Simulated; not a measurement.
# Lattice dynamics of CrTe2 monolayer (2H), part 2 of 2

Aim: the vibrations of CrTe2 monolayer (2H), their spectra, and whether the structure is stable.

DFT PBEsol, scalar-relativistic, plane waves, PAW; PAW set soft_1.

So far. Step 4 (Relaxing to small forces for the phonons): The largest force component left is 0.10 meV/Å, within the tolerances set. Step 5 (Modes at Γ): Before it was imposed, the acoustic sum rule was missed by 1.4e-4 eV/Å² and the charge sum rule by 0.0024 e. Small misses are needed for a sound result but don't prove that mesh and cutoff are converged. The lowest optical mode is real, 108 cm⁻¹.

### Step 6. Phonons on a q mesh (continued)

Interpolated from a 6×6×1 q mesh, with the LO-TO term (at Γ the limit along the path; where Γ stands inside the path, tables give the limit on arrival). Phonon branches along the path, in cm⁻¹:

```csv
point,branch 1,branch 2,branch 3,branch 4,branch 5,branch 6,branch 7,branch 8,branch 9
Γ,0,0,0,108,108,167,275,275,346
halfway,54,59,97,116,137,154,276,287,327
M,81,106,108,124,146,160,268,282,308
halfway,76,105,105,134,143,154,257,294,304
K,56,108,119,136,144,145,252,301,301
halfway,64,73,95,122,140,152,268,292,322
Γ,0,0,0,108,108,167,275,275,346
```

Tetrahedra on a 24×24×1 mesh, mean over bins of 5 cm-1. Interpolated from a 6×6×1 q mesh. The phonon density of states by wavenumber; read off at these points:

```csv
wavenumber (cm⁻¹),phonon density of states (1/cm⁻¹/cell)
2,0.00245
18,0.00594
38,0.0105
52,0.0150
68,0.0301
82,0.0698
102,0.0926
118,0.0409
132,0.0393
142,0.106
152,0.108
168,0.00455
182,0
198,0
218,0
232,0
248,0
268,0.0427
282,0.0223
292,0.0708
298,0.0356
312,0.0308
332,0.0134
348,0.00119
```

The partial phonon density of states has structure finer than the step of the table below, so its rows give means over 10 cm⁻¹, whole bins alone (the curve runs from -10 to 366 cm⁻¹). Peaks (cm⁻¹: height): Cr 80.0: 0.0114, 103.7: 0.0119, 274.1: 0.0365, 290.7: 0.0607, 307.3: 0.0396; Te 80.0: 0.0535, 106.0: 0.0800, 143.9: 0.101, 153.4: 0.0909.

Phonopy on the run's constants, 19x19x1 mesh, Gaussian sigma 2.7 cm-1. Interpolated from a 6×6×1 q mesh. Partial phonon density of states against wavenumber; means over each step; values in 1/cm⁻¹/cell:

```csv
wavenumber (cm⁻¹),Cr,Te
0,3.6e-4,0.00177
10,6.9e-4,0.00353
20,0.00107,0.00564
30,0.00120,0.00645
40,0.00173,0.00947
50,0.00221,0.0123
60,0.00435,0.0197
70,0.00602,0.0274
80,0.00957,0.0457
90,0.00439,0.0253
100,0.00876,0.0570
110,0.00549,0.0570
120,3.5e-4,0.0460
130,9.7e-5,0.0438
140,1.7e-4,0.0668
150,2.4e-4,0.0809
160,1.4e-4,0.0411
170,8.4e-6,0.00317
180,0,2.1e-6
190,0,0
200,0,0
210,0,0
220,0,0
230,0,0
240,1.4e-5,5.6e-6
250,0.00708,0.00301
260,0.0258,0.00843
270,0.0326,0.00687
280,0.0292,0.00565
290,0.0506,0.00808
300,0.0342,0.00392
310,0.0336,0.00431
320,0.0185,0.00272
330,0.0125,0.00212
340,0.00789,0.00150
350,0.00124,2.5e-4
360,0,0
```

Harmonic thermodynamic functions per atom, from the density of states. Interpolated from a 6×6×1 q mesh. Thermodynamic functions, by row:

```csv
T (K),F_vib (meV/atom),S (J/mol-atom/K),C_V (J/mol-atom/K)
0,31.68,0,0
100,26.36,12.78,15.68
200,5.89,25.88,21.54
300,-25.92,35,23.28
400,-65.87,41.81,23.97
500,-112.1,47.2,24.3
600,-163.4,51.65,24.49
700,-218.9,55.43,24.61
800,-278.1,58.72,24.68
900,-340.5,61.63,24.73
1000,-405.8,64.24,24.77
```

Symmetry leaves 7 wavevectors to solve. The lowest mode among them, the acoustic zeros apart, lies at q = (0, 0.167, 0) and is real, 29.4 cm⁻¹.

### Step 7. Another isotope

An isotope changes the mass and not the force constants, so no new electronic calculation is needed; the shifts show which modes move this element.

The same force constants with the mass of Te changed from 127.600 to 129.906 u (phonopy, no LO-TO term). Both lists are sorted by frequency; levels can cross, so a row need not hold one and the same mode. Modes under 3 cm⁻¹ are left out. Isotope shifts, by row:

```csv
q,rank,natural mass (cm⁻¹),changed mass (cm⁻¹)
0 0 0,4,107.6,106.7
0 0 0,5,107.6,106.7
0 0 0,6,166.9,165.4
0 0 0,7,275.3,274.9
0 0 0,8,275.3,274.9
0 0 0,9,346.1,345.6
0 0.1667 0,1,29.42,29.2
0 0.1667 0,2,42.23,41.92
0 0.1667 0,3,71.51,70.98
0 0.1667 0,4,112,111
0 0.1667 0,5,126.5,125.3
0 0.1667 0,6,159.8,158.4
0 0.1667 0,7,276.6,276.2
0 0.1667 0,8,289.7,289.2
0 0.1667 0,9,335.5,335
0 0.3333 0,1,71.4,70.85
0 0.3333 0,2,79.47,78.85
0 0.3333 0,3,108.9,108.1
0 0.3333 0,4,120.1,119
0 0.3333 0,5,144.5,143.2
0 0.3333 0,6,153,151.6
0 0.3333 0,7,272.6,272.2
0 0.3333 0,8,283.7,283.3
0 0.3333 0,9,317.7,317.4
0 -0.5 0,1,81.17,80.54
0 -0.5 0,2,105.8,105.1
0 -0.5 0,3,107.5,106.7
0 -0.5 0,4,123.7,122.6
0 -0.5 0,5,145.5,144.2
0 -0.5 0,6,159.7,158.3
0 -0.5 0,7,268.4,268.1
0 -0.5 0,8,281.7,281.2
0 -0.5 0,9,307.9,307.6
```

A mode of this element alone would shift by -0.89 %. The highest zone-centre frequency without the field goes from 346.1 to 345.6 cm⁻¹ (-0.2 %). The product of the frequency ratios over all optical modes at Γ is 0.969; the product rule, (m/m′)^(3k/2) (M′/M)^(3/2) with k = 2 such atoms and M the mass of the cell, gives 0.969.

### Step 8. Outcome

```json
{"space group after relaxation (within 0.01 Å)": "P-6m2", "area per atom": "3.37 Å²", "gap on the k-mesh": "0.588 eV", "highest optical mode at the zone centre (no LO-TO term)": "346 cm⁻¹", "lowest optical zone-centre mode": "108 cm⁻¹", "largest Born charge (third of the trace)": "-2.86 e", "lowest mode on the q mesh (acoustic modes at Γ apart)": "29.4 cm⁻¹", "highest frequency on the path or at a solved wavevector": "346 cm⁻¹", "zero-point energy per atom": "31.7 meV", "heat capacity at 300 K": "23.3 J/(mol atoms K)", "vibrational entropy at 300 K": "35.0 J/(mol atoms K)", "imaginary modes on the 6×6×1 q mesh": "none"}
```

What this shows: The structure is a minimum as far as tested: no mode is imaginary at the 7 irreducible wavevectors of the 6×6×1 mesh, and the softest away from the acoustic zeros lies at 29 cm⁻¹. Without the field, the optical modes at Γ span 108 to 346 cm⁻¹. The highest mode in this list at Γ, 346.1 cm⁻¹, is mostly motion of Cr (83 % of the kinetic energy). The strongest infrared line is at 275 cm⁻¹. Averaged over orientations, the strongest Raman line at 532 nm and 300 K is at 167 cm⁻¹. The tensors are the static, non-resonant ones, while 532 nm light (2.33 eV) lies above the computed gap. On the path and the mesh, the widest gap between branches runs from 167 to 252 cm⁻¹. The phonon runs are without spin polarisation, although Cr often carries a moment. In a sheet or slab the interpolated bending branch near Γ is rough, since the rotational sum rule isn't imposed. Dielectric tensors refer to the cell with its vacuum. Spin-orbit coupling is left out, which can matter for the heavy elements here. The PAW files were made for PBE and serve the other functionals too. The starting cell was built on a prototype and not taken from a measurement. These are harmonic frequencies at zero temperature: anharmonic shifts, linewidths and thermal expansion are left out.

Measured cost of this study's runs, whether or not they are used above (CrTe2, 3 atoms, cutoff 420 eV), all on 8 threads of Arm Neoverse V1, shared host:

| run | level | k-mesh | q-mesh | runs | wall time |
| --- | --- | --- | --- | --- | --- |
| SCF | PBEsol, spin-polarised | 6×6×1 | – | 1 | 4.2 s |
| cell relaxation | PBEsol | 6×6×1 | – | 1 | 8.1 s |
| cell relaxation | PBEsol | 12×12×1 | – | 2 | 8.6 to 16 s each |
| DFPT phonons and Raman tensors | PBEsol | 12×12×1 | – | 1 | 13 min |
| DFPT phonons | PBEsol | 12×12×1 | 6×6×1 | 1 | 11 min |

[Logs are printed without paths, hosts, clocks, repeated set-up lines and the standing remarks that a program may print on its own settings, such as how far it seeks lower states.]

[Hosts, paths, dates, database ids (printed as entryN), source tags and the programs' standing remarks are cut or masked in the printed files.]
